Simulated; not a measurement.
# Dielectric response of LiBr (001) films

Wanted: ε of rocksalt LiBr (001) by finite fields on slabs, and the band edges against the vacuum where run.

Method: plane-wave DFT, r2SCAN, built-in PAW.

Most raw output is cut from this account.

### Step 1. Starting point

The cell holds 6 atoms: 3 Li and 3 Br. Its edges and angles: a = 3.889 Å, b = 3.889 Å, c = 23.500 Å, α = 90.0°, β = 90.0°, γ = 90.0°. It derives from LiBr (rocksalt LiBr). Vacuum lies along c.

### Step 2. Relaxing the film, 6 atoms, units 3

The structure is relaxed first, because levels and dipoles at a surface follow the positions of the outer atoms.

Input file input.yaml:

```yaml
crystal:
  lattice:
    - [3.8890873, 0.0, 0.0]
    - [0.0, 3.8890873, 0.0]
    - [0.0, 0.0, 23.5]
  atoms:
    - { symbol: Li, position: [0.5, 0.5, 0.3829787234] }
    - { symbol: Br, position: [0.0, 0.0, 0.3829787234] }
    - { symbol: Li, position: [0.0, 0.0, 0.5] }
    - { symbol: Br, position: [0.5, 0.5, 0.5] }
    - { symbol: Li, position: [0.5, 0.5, 0.6170212766] }
    - { symbol: Br, position: [0.0, 0.0, 0.6170212766] }
kpoints:
  mp_grid: { grid: [8, 8, 1] }
hamiltonian:
  xc: r2scan
scf:
  occupations: { method: fixed }
  convergence: { dr2_threshold: 1.0e-09 }
efield:
  axis: 3
  dipole_correction: true
  ramp_position: 0.97
  ramp_width: 0.06
relax:
  f_tol: 0.003
  max_steps: 100
output:
  write_potential: true
  write_density: true
  volumetric_format: npy
```

The run is started by

```sh
> dft run input.yaml --threads 4 --pin off --max-ram 8192MiB --backend cpu --events-out ev --progress --plain --runs-dir out
```

It took 57 s on 4 threads of Arm Neoverse N1, shared host; peak memory 1.2 GiB; 3.7 min of CPU time.

The steps of the relaxation:

```csv
step,energy less that of the first step (eV),largest force component (eV/Å)
1,0.0000,0.2941
2,-0.0179,0.2616
3,-0.0553,0.0148
4,-0.0554,0.0020
```

The run keeps the 8 symmetry operations that it works with, so distortions that break them were not tested.

The atoms that moved most (Å):

```csv
atom,dx,dy,dz,length
Li5,0.000,0.000,-0.155,0.155
Li1,0.000,0.000,0.155,0.155
Br6,0.000,0.000,0.031,0.031
Br2,0.000,0.000,-0.031,0.031
```

Final coordinates:

```xyz
6
Lattice="3.8891 0.0000 0.0000 0.0000 3.8891 0.0000 0.0000 0.0000 23.5000" Properties=species:S:1:pos:R:3
Li    1.9445    1.9445    9.1553
Br    0.0000    0.0000    8.9692
Li    0.0000    0.0000   11.7500
Br    1.9445    1.9445   11.7500
Li    1.9445    1.9445   14.3447
Br    0.0000    0.0000   14.5308
```

This step gave:

| Item | Value |
| --- | --- |
| gap on the k-mesh | 5.681 eV |
| dipole along the normal | 2.09e-8 e·Å |
| ionisation energy, upper face | 6.912 eV |
| electron affinity, upper face | 1.231 eV |

Running mean over 2.75 Å of the planar mean; the ramp of the sawtooth is left out. Electron's electrostatic potential energy less the highest filled level against z:

z (Å), electron's electrostatic potential energy less the highest filled level (eV) and a bar from the least value:
```
      3.5       6.91 ##############################
      4.0       6.91 ##############################
      4.5       6.91 ##############################
      5.0       6.91 ##############################
      5.5       6.90 ##############################
      6.0       6.88 ##############################
      6.5       6.74 #############################
      7.0       6.09 ###########################
      7.5       4.06 ##################
      8.0       1.45 ########
      8.5       0.10 ##
      9.0      -0.23 #
      9.5      -0.33 #
     10.0      -0.40 
     10.5      -0.50 
     11.0      -0.50 
     11.5      -0.49 
     12.0      -0.49 
     12.5      -0.50 
     13.0      -0.50 
     13.5      -0.40 
     14.0      -0.33 #
     14.5      -0.23 #
     15.0       0.10 ##
     15.5       1.45 ########
     16.0       4.06 ##################
     16.5       6.09 ###########################
     17.0       6.74 #############################
     17.5       6.88 ##############################
     18.0       6.90 ##############################
     18.5       6.91 ##############################
     19.0       6.91 ##############################
     19.5       6.91 ##############################
     20.0       6.91 ##############################
```

The relaxation took 4 steps and lowered the energy by 0.055 eV; the largest force on the free atoms ends at 0.0020 eV/Å.

The gap is 5.68 eV, with the valence edge 6.91 eV and the conduction edge 1.23 eV under the upper vacuum level.

### Step 3. The relaxed film, single point, 6 atoms, units 3

The film was relaxed beforehand; a single point on the relaxed positions gives its levels and potential.

input.yaml, the sections that differ from step 2:

```yaml
crystal:
  lattice:
    - [3.8890873, 0.0, 0.0]
    - [0.0, 3.8890873, 0.0]
    - [0.0, 0.0, 23.5]
  atoms:
    - { symbol: Li, position: [0.5, 0.5, 0.3895865931] }
    - { symbol: Br, position: [0.0, 0.0, 0.3816693849] }
    - { symbol: Li, position: [0.0, 0.0, 0.4999999998] }
    - { symbol: Br, position: [0.5, 0.5, 0.5] }
    - { symbol: Li, position: [0.5, 0.5, 0.6104134067] }
    - { symbol: Br, position: [0.0, 0.0, 0.6183306155] }
output:
  eigenvalues: true
  write_potential: true
  write_density: true
  volumetric_format: npy
# kpoints, hamiltonian, scf, efield: as in step 2
# relax: removed
```

Wall time 20 s (4 threads); peak memory 1.1 GiB.

Numbers from this step:

* dipole along the normal: -3.56e-8 e·Å

Running mean over 2.75 Å of the planar mean; the ramp of the sawtooth is left out. The electron's electrostatic potential energy less the highest filled level by z:

z (Å), electron's electrostatic potential energy less the highest filled level (eV) and a bar from the least value:
```
        4       6.91 ##############################
        5       6.91 ##############################
        6       6.88 ##############################
        7       6.09 ###########################
        8       1.45 ########
        9      -0.23 #
       10      -0.40 
       11      -0.50 
       12      -0.49 
       13      -0.50 
       14      -0.33 #
       15       0.10 ##
       16       4.06 ##################
       17       6.74 #############################
       18       6.90 ##############################
       19       6.91 ##############################
       20       6.91 ##############################
```

The gap is 5.68 eV, with the valence edge 6.91 eV and the conduction edge 1.23 eV under the upper vacuum level.

### Step 4. Single point, 6 atoms, units 3, field 0.1 V/Å

A sawtooth potential applies the field, turning back in the middle of the vacuum. With the dipole correction the typed value is the field outside the slab. The induced dipole is small, so the SCF threshold is tight.

Changes to input.yaml since step 3:

```diff
@@ -18,3 +18,3 @@
   occupations: { method: fixed }
-  convergence: { dr2_threshold: 1.0e-09 }
+  convergence: { dr2_threshold: 1.0e-10 }
 efield:
@@ -24,4 +24,4 @@
   ramp_width: 0.06
+  amplitude: 0.1
 output:
-  eigenvalues: true
   write_potential: true
```

Elapsed: 21 s, on 4 threads; peak memory 1.1 GiB.

This step gave:

- gap on the k-mesh: 5.552 eV
- dipole along the normal: 0.05000 e·Å

The dipole is 0.0500 e·Å, and the gap on the mesh 5.552 eV.

### Step 5. Atoms held, 6 atoms, units 3, field -0.1 V/Å

Changes to input.yaml since step 4:

```diff
@@ -24,3 +24,3 @@
   ramp_width: 0.06
-  amplitude: 0.1
+  amplitude: -0.1
 output:
```

Wall time 21 s (4 threads); peak memory 1.1 GiB; 82 s of CPU time.

The dipole is -0.0500 e·Å, and the gap on the mesh 5.552 eV.

### Step 6. Response with the atoms held, 6 atoms, units 3

This step: plane-wave DFT, r2SCAN, built-in PAW; response to a field along the normal, atoms held.

The two fields give this film's response with the atoms held: the electronic part.

Numbers from this step:

* equivalent conductor thickness p/(ε₀AE): 5.981 Å
* distance between the outer atoms: 5.562 Å
* thickness: 8.25 Å

Local field over the applied field, running mean. From the potentials at -0.1 and 0.1 V/Å; running mean over 2.75 Å, taken twice. Local field over applied field against z:

```csv
z (Å),local field over applied field
4.5,0.995
5.0,0.986
5.5,0.964
6.0,0.920
6.5,0.850
7.0,0.756
7.5,0.646
8.0,0.534
8.5,0.438
9.0,0.368
9.5,0.326
10.0,0.308
10.5,0.306
11.0,0.309
11.5,0.312
12.0,0.312
12.5,0.309
13.0,0.306
13.5,0.308
14.0,0.326
14.5,0.368
15.0,0.438
15.5,0.534
16.0,0.646
16.5,0.756
17.0,0.850
17.5,0.920
18.0,0.964
18.5,0.986
19.0,0.995
```

Electrons, planar mean, per unit field. Table of induced electron density by z:

```csv
z (Å),induced electron density (e/Å³ per V/Å)
4.5,3.3e-6
5.0,1.2e-5
5.5,4.1e-5
6.0,1.4e-4
6.5,4.2e-4
7.0,0.00116
7.5,0.00252
8.0,0.00338
8.5,0.00138
9.0,2.6e-5
9.5,-0.00122
10.0,-0.00165
10.5,4.4e-4
11.0,0.00155
11.5,7.2e-4
12.0,-7.2e-4
12.5,-0.00155
13.0,-4.4e-4
13.5,0.00165
14.0,0.00122
14.5,-2.6e-5
15.0,-0.00138
15.5,-0.00338
16.0,-0.00252
16.5,-0.00116
17.0,-4.2e-4
17.5,-1.4e-4
18.0,-4.1e-5
18.5,-1.2e-5
19.0,-3.3e-6
```

By hand: between -0.1 and 0.1 V/Å the dipole changes by 0.09999 e·Å, a slope of 0.5000 e·Å²/V. A perfect conductor of thickness t has p = ε₀AEt, so t = 180.95 × 0.5000 / 15.125 = 5.98 Å (e/ε₀ = 180.95 V·Å, A in Å²).

The induced dipole is that of a conductor 5.98 Å thick.

### Step 7. Relaxing in the field, 6 atoms, field 0.05 V/Å

This step: plane-wave DFT, r2SCAN, built-in PAW.

Now the atoms may follow the field. A weak field makes forces of meV/Å to tens of meV/Å, so the force tolerance is set well below the usual one.

Changes to input.yaml since step 5:

```diff
@@ -24,3 +24,6 @@
   ramp_width: 0.06
-  amplitude: -0.1
+  amplitude: 0.05
+relax:
+  f_tol: 0.0006
+  max_steps: 70
 output:
```

Run time: 60 s. Hardware: 4 threads; peak memory 1.2 GiB.

Relaxation path:

```csv
step,energy less that of the first step (eV),largest force component (eV/Å)
1,0.0000,0.0193
2,0.0003,0.0327
3,-0.0002,0.0023
4,-0.0002,0.0010
5,-0.0002,0.0003
```

Relaxation step 2 was tried and not accepted.

The run keeps the 8 symmetry operations that it works with, so distortions that break them were not tested.

The relaxed structure:

```cif
data_structure
_symmetry_space_group_name_H-M 'P 1'
_symmetry_Int_Tables_number 1
_cell_length_a 3.8891
_cell_length_b 3.8891
_cell_length_c 23.5000
_cell_angle_alpha 90.000
_cell_angle_beta 90.000
_cell_angle_gamma 90.000
_cell_volume 355.44
loop_
_atom_site_label
_atom_site_type_symbol
_atom_site_fract_x
_atom_site_fract_y
_atom_site_fract_z
_atom_site_occupancy
Li1 Li 0.50000 0.50000 0.38965 1
Br2 Br 0.00000 0.00000 0.38140 1
Li3 Li 0.00000 0.00000 0.50023 1
Br4 Br 0.50000 0.50000 0.49993 1
Li5 Li 0.50000 0.50000 0.61063 1
Br6 Br 0.00000 0.00000 0.61817 1
```

Numbers from this step:

```yaml
gap_on_the_k_mesh: 5.674 eV
dipole_along_the_normal: 0.03343 e·Å
```

The relaxation took 5 steps and lowered the energy by 2.1e-4 eV; the largest force on the free atoms ends at 3.0e-4 eV/Å.

The dipole is 0.0334 e·Å, and the gap on the mesh 5.674 eV.

### Step 8. Relaxing in the field, 6 atoms, field -0.05 V/Å

The opposite sign, again from the field-free geometry; the difference of the two cancels what relaxes without a field.

Changes to input.yaml since step 7:

```diff
@@ -24,3 +24,3 @@
   ramp_width: 0.06
-  amplitude: 0.05
+  amplitude: -0.05
 relax:
```

Elapsed: 60 s, on 4 threads; peak memory 1.2 GiB; 3.9 min of CPU time.

Relaxation path:

```csv
step,energy less that of the first step (eV),largest force component (eV/Å)
1,0.0000,0.0193
2,0.0003,0.0327
3,-0.0002,0.0023
4,-0.0002,0.0010
5,-0.0002,0.0003
```

Relaxation step 2 was tried and not accepted.

Forces are held to the 8 operations that the run works with; a distortion that breaks them can't arise in this run.

Final coordinates:

```xyz
6
Lattice="3.8891 0.0000 0.0000 0.0000 3.8891 0.0000 0.0000 0.0000 23.5000" Properties=species:S:1:pos:R:3
Li    1.9445    1.9445    9.1503
Br    0.0000    0.0000    8.9731
Li    0.0000    0.0000   11.7446
Br    1.9445    1.9445   11.7516
Li    1.9445    1.9445   14.3432
Br    0.0000    0.0000   14.5372
```

The relaxation took 5 steps and lowered the energy by 2.1e-4 eV; the largest force on the free atoms ends at 3.0e-4 eV/Å.

The dipole is -0.0334 e·Å, and the gap on the mesh 5.674 eV.

### Step 9. Response with the atoms relaxed, 6 atoms, units 3

This step: plane-wave DFT, r2SCAN, built-in PAW; response to a field along the normal, atoms relaxed.

The two relaxed runs give the static response.

This step gave:

```
equivalent conductor thickness p/(ε₀AE) : 7.999 Å
distance between the outer atoms        : 5.564 Å
```

Local field over the applied field, running mean. From the potentials at -0.05 and 0.05 V/Å; running mean over 2.75 Å, taken twice. The local field over applied field by z:

```csv
z (Å),local field over applied field
4.5,0.994
5.0,0.976
5.5,0.910
6.0,0.782
6.5,0.710
7.0,0.663
7.5,0.548
8.0,0.431
8.5,0.437
9.0,0.402
9.5,0.218
10.0,0.0773
10.5,0.0409
11.0,-0.0181
11.5,-0.163
12.0,-0.163
12.5,-0.0181
13.0,0.0409
13.5,0.0773
14.0,0.218
14.5,0.402
15.0,0.437
15.5,0.431
16.0,0.548
16.5,0.663
17.0,0.710
17.5,0.782
18.0,0.910
18.5,0.976
19.0,0.994
```

The induced dipole is that of a conductor 8.00 Å thick.

### Step 10. Relaxation, 10 atoms, units 5

This step: plane-wave DFT, r2SCAN, built-in PAW.

System of this step: LiBr (001), 5 units. The cell holds 10 atoms: 5 Li and 5 Br. Cell: a = 3.889 Å, b = 3.889 Å, c = 29.000 Å, α = 90.0°, β = 90.0°, γ = 90.0°. It derives from LiBr (rocksalt LiBr). Vacuum lies along c.

The next thickness, treated alike, so that differences show the interior and the faces cancel.

Input file input.yaml:

```yaml
crystal:
  lattice:
    - [3.8890873, 0.0, 0.0]
    - [0.0, 3.8890873, 0.0]
    - [0.0, 0.0, 29.0]
  atoms:
    - { symbol: Li, position: [0.5, 0.5, 0.3103448276] }
    - { symbol: Br, position: [0.0, 0.0, 0.3103448276] }
    - { symbol: Li, position: [0.0, 0.0, 0.4051724138] }
    - { symbol: Br, position: [0.5, 0.5, 0.4051724138] }
    - { symbol: Li, position: [0.5, 0.5, 0.5] }
    - { symbol: Br, position: [0.0, 0.0, 0.5] }
    - { symbol: Li, position: [0.0, 0.0, 0.5948275862] }
    - { symbol: Br, position: [0.5, 0.5, 0.5948275862] }
    - { symbol: Li, position: [0.5, 0.5, 0.6896551724] }
    - { symbol: Br, position: [0.0, 0.0, 0.6896551724] }
kpoints:
  mp_grid: { grid: [8, 8, 1] }
hamiltonian:
  xc: r2scan
scf:
  occupations: { method: fixed }
  convergence: { dr2_threshold: 1.0e-09 }
efield:
  axis: 3
  dipole_correction: true
  ramp_position: 0.97
  ramp_width: 0.06
relax:
  f_tol: 0.003
  max_steps: 100
output:
  write_potential: true
  write_density: true
  volumetric_format: npy
```

It took 1.9 min on 4 threads; peak memory 1.5 GiB; 7.5 min of CPU time.

Relaxation path:

```csv
step,energy less that of the first step (eV),largest force component (eV/Å)
1,0.0000,0.2957
2,-0.0307,0.2670
3,-0.0658,0.0189
4,-0.0662,0.0083
5,-0.0662,0.0018
```

Forces are held to the 8 operations that the run works with; a distortion that breaks them can't arise in this run.

The atoms that moved most (Å):

```csv
atom,dx,dy,dz,length
Li9,0.000,0.000,-0.188,0.188
Li1,0.000,0.000,0.188,0.188
Li7,0.000,0.000,0.056,0.056
Li3,0.000,0.000,-0.056,0.056
Br4,0.000,0.000,0.028,0.028
Br8,0.000,0.000,-0.028,0.028
Br2,0.000,0.000,-0.027,0.027
Br10,0.000,0.000,0.027,0.027
```

The relaxed structure:

```cif
data_structure
_symmetry_space_group_name_H-M 'P 1'
_symmetry_Int_Tables_number 1
_cell_length_a 3.8891
_cell_length_b 3.8891
_cell_length_c 29.0000
_cell_angle_alpha 90.000
_cell_angle_beta 90.000
_cell_angle_gamma 90.000
_cell_volume 438.63
loop_
_atom_site_label
_atom_site_type_symbol
_atom_site_fract_x
_atom_site_fract_y
_atom_site_fract_z
_atom_site_occupancy
Li1 Li 0.50000 0.50000 0.31684 1
Br2 Br 0.00000 0.00000 0.30940 1
Li3 Li 0.00000 0.00000 0.40324 1
Br4 Br 0.50000 0.50000 0.40614 1
Li5 Li 0.50000 0.50000 0.50000 1
Br6 Br 0.00000 0.00000 0.50000 1
Li7 Li 0.00000 0.00000 0.59676 1
Br8 Br 0.50000 0.50000 0.59386 1
Li9 Li 0.50000 0.50000 0.68316 1
Br10 Br 0.00000 0.00000 0.69060 1
```

The relaxation took 5 steps and lowered the energy by 0.066 eV; the largest force on the free atoms ends at 0.0018 eV/Å.

The gap is 5.73 eV, with the valence edge 6.93 eV and the conduction edge 1.19 eV under the upper vacuum level.

### Step 11. The relaxed film, single point, 10 atoms, units 5

input.yaml, the sections that differ from step 10:

```yaml
crystal:
  lattice:
    - [3.8890873, 0.0, 0.0]
    - [0.0, 3.8890873, 0.0]
    - [0.0, 0.0, 29.0]
  atoms:
    - { symbol: Li, position: [0.5, 0.5, 0.3168436777] }
    - { symbol: Br, position: [0.0, 0.0, 0.3094011824] }
    - { symbol: Li, position: [0.0, 0.0, 0.4032401276] }
    - { symbol: Br, position: [0.5, 0.5, 0.4061395435] }
    - { symbol: Li, position: [0.5, 0.5, 0.4999999999] }
    - { symbol: Br, position: [0.0, 0.0, 0.5000000004] }
    - { symbol: Li, position: [0.0, 0.0, 0.5967598725] }
    - { symbol: Br, position: [0.5, 0.5, 0.5938604566] }
    - { symbol: Li, position: [0.5, 0.5, 0.6831563219] }
    - { symbol: Br, position: [0.0, 0.0, 0.6905988175] }
output:
  eigenvalues: true
  write_potential: true
  write_density: true
  volumetric_format: npy
  elf: true
# kpoints, hamiltonian, scf, efield: as in step 10
# relax: removed
```

The job ended after 39 s (4 threads; peak memory 1.4 GiB; 2.5 min of CPU time).

The gap is 5.73 eV, with the valence edge 6.93 eV and the conduction edge 1.19 eV under the upper vacuum level.

### Step 12. Atoms held, 10 atoms, units 5, field 0.1 V/Å

Changes to input.yaml since step 11:

```diff
@@ -22,3 +22,3 @@
   occupations: { method: fixed }
-  convergence: { dr2_threshold: 1.0e-09 }
+  convergence: { dr2_threshold: 1.0e-10 }
 efield:
@@ -28,4 +28,4 @@
   ramp_width: 0.06
+  amplitude: 0.1
 output:
-  eigenvalues: true
   write_potential: true
@@ -33,2 +33 @@
   volumetric_format: npy
-  elf: true
```

Wall time 39 s (4 threads); peak memory 1.4 GiB.

The dipole is 0.0814 e·Å, and the gap on the mesh 5.457 eV.

### Step 13. Single point, 10 atoms, units 5, field -0.1 V/Å

Changes to input.yaml since step 12:

```diff
@@ -28,3 +28,3 @@
   ramp_width: 0.06
-  amplitude: 0.1
+  amplitude: -0.1
 output:
```

Wall time 39 s (4 threads); peak memory 1.4 GiB; 2.5 min of CPU time.

The dipole is -0.0814 e·Å, and the gap on the mesh 5.457 eV.

### Step 14. Response with the atoms held, 10 atoms, units 5

This step: plane-wave DFT, r2SCAN, built-in PAW; response to a field along the normal, atoms held.

Local field over the applied field, running mean. From the potentials at -0.1 and 0.1 V/Å; running mean over 2.75 Å, taken twice. The local field over applied field by z:

```csv
z (Å),local field over applied field
5,0.987
6,0.922
7,0.759
8,0.538
9,0.371
10,0.309
11,0.309
12,0.313
13,0.313
14,0.311
15,0.311
16,0.313
17,0.313
18,0.309
19,0.309
20,0.371
21,0.538
22,0.759
23,0.922
24,0.987
```

The induced dipole is that of a conductor 9.74 Å thick.

### Step 15. Relaxing in the field, 10 atoms, units 5, field 0.05 V/Å

This step: plane-wave DFT, r2SCAN, built-in PAW.

The same pair of relaxations in the field for this thickness.

Changes to input.yaml since step 13:

```diff
@@ -28,3 +28,6 @@
   ramp_width: 0.06
-  amplitude: -0.1
+  amplitude: 0.05
+relax:
+  f_tol: 0.0006
+  max_steps: 70
 output:
```

Wall time 1.8 min (4 threads); peak memory 1.5 GiB; 7 min of CPU time.

Relaxation path:

```csv
step,energy less that of the first step (eV),largest force component (eV/Å)
1,0.0000,0.0208
2,0.0001,0.0332
3,-0.0003,0.0026
4,-0.0003,0.0008
5,-0.0003,0.0004
```

Relaxation step 2 was tried and not accepted.

The run keeps the 8 symmetry operations that it works with, so distortions that break them were not tested.

Final coordinates:

```xyz
10
Lattice="3.8891 0.0000 0.0000 0.0000 3.8891 0.0000 0.0000 0.0000 29.0000" Properties=species:S:1:pos:R:3
Li    1.9445    1.9445    9.1927
Br    0.0000    0.0000    8.9692
Li    0.0000    0.0000   11.6989
Br    1.9445    1.9445   11.7768
Li    1.9445    1.9445   14.5039
Br    0.0000    0.0000   14.4961
Li    0.0000    0.0000   17.3094
Br    1.9445    1.9445   17.2184
Li    1.9445    1.9445   19.8133
Br    0.0000    0.0000   20.0213
```

The relaxation took 5 steps and lowered the energy by 3.4e-4 eV; the largest force on the free atoms ends at 4.3e-4 eV/Å.

The dipole is 0.0539 e·Å, and the gap on the mesh 5.722 eV.

(Continued in part 2 of 2.)

[Logs are printed without paths, hosts, clocks, repeated set-up lines and the standing remarks that a program may print on its own settings, such as how far it seeks lower states.]

[Hosts, paths, dates, database ids (printed as entryN), source tags and the programs' standing remarks are cut or masked in the printed files.]

[Maps of the electrostatic potential energy from the program leave out the sawtooth potential of an applied field or a dipole correction, so their vacuum need not be flat; planar profiles and work functions include it.]
